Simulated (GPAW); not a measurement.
## Fe chain with one Au atom in line: current against bias, fitted and tested on a withheld row

System: Fe chain with one Au atom in line, 12 Fe and 1 Au in the cell. Cell as run: a = 9.000, b = 9.000, c = 29.592 Å, angles 90.0, 90.0, 90.0°, 13 atoms. From the study “A Fe chain with one Au atom in line: relaxation, then transmission at several levels”.

Method: GPAW LCAO, PAW setups; relaxation of the junction within the symmetry of its start, lead ends held; GPAW LCAO, PAW setups; Landauer transmission from Green's functions with principal layers (ASE), zero bias (GPAW 26.7.0). Settings shared by all rows: DZP basis, PBE, grid spacing 0.18 Å, smearing width 0.1 eV, energies (-2, 2, 0.025) eV, broadening 0.0001 eV, 1×1×3 SCF mesh, 17 k-points along the leads, period 6.78 Å, temperature 300 K, collinear spin, starting moments on Fe, summing to 36 μB. The leads kept an estimated spacing and the cell its length, so the junction may be under some tension or compression. The geometry comes from the orbital basis, which tends to overbind, and kept the symmetry of the start, so a structure of lower symmetry may lie lower. Spin-orbit coupling is left out, which matters for the heavy atoms here. The currents use the zero-bias T(E) throughout, which holds only while the bias is small against the distance to the nearest feature. One magnetic start was tried; another order may lie lower.

Current through one cell, from the zero-bias transmission. not self-consistent under bias; the bias window is split evenly.

The table, with one value held back:

| bias (V) | current (μA) |
| --- | --- |
| 0.1 | 8.1 |
| 0.2 | 16.2 |
| 0.5 | ? |
| 1 | 81.3 |
| 1.5 | 122.3 |
| 2 | 163.6 |

**Question.** Choose a law, fit it, and give the withheld current (bias = 0.5 V).

**Law.** With a transmission fixed at zero bias and a window split evenly, the current is odd in the bias: the first term is the conductance and the next ones follow the change of the transmission across the window. In symbols, I = c1 V + c3 V³ + c5 V⁵, with current in μA.

**Fit.** Least squares on 5 rows gives c1 = 81.063, c3 = 0.24415 and c5 = -0.014968.

| bias (V) | computed | fit | computed − fit |
| --- | --- | --- | --- |
| 0.1 | 8.1 | 8.11 | -0.01 |
| 0.2 | 16.2 | 16.21 | -0.01 |
| 1 | 81.3 | 81.29 | 0.01 |
| 1.5 | 122.3 | 122.30 | 0.00 |
| 2 | 163.6 | 163.60 | 0.00 |

In this fit the linear term is a conductance of 1.05 G₀ (G₀ = 77.48 μS).

**Prediction.** At bias = 0.5 V the law predicts 40.56 μA. The computed value is 40.5 μA, within one unit of its last digit of the prediction. The row lies between fitted rows, so this is an interpolation. The miss is of the size of the rounding of the printed values.

Cost of the run (GPAW, transmission, PBE, LCAO, spin-polarised, Fe12Au, 13 atoms, k-mesh 1×1×3, basis dzp, transverse mesh 1×1): 5.8 min of wall time on 1 thread of Arm Neoverse V1, shared host.

[Hosts, paths, dates, database ids (printed as entryN), source tags and the programs' standing remarks are cut or masked in the printed files.]
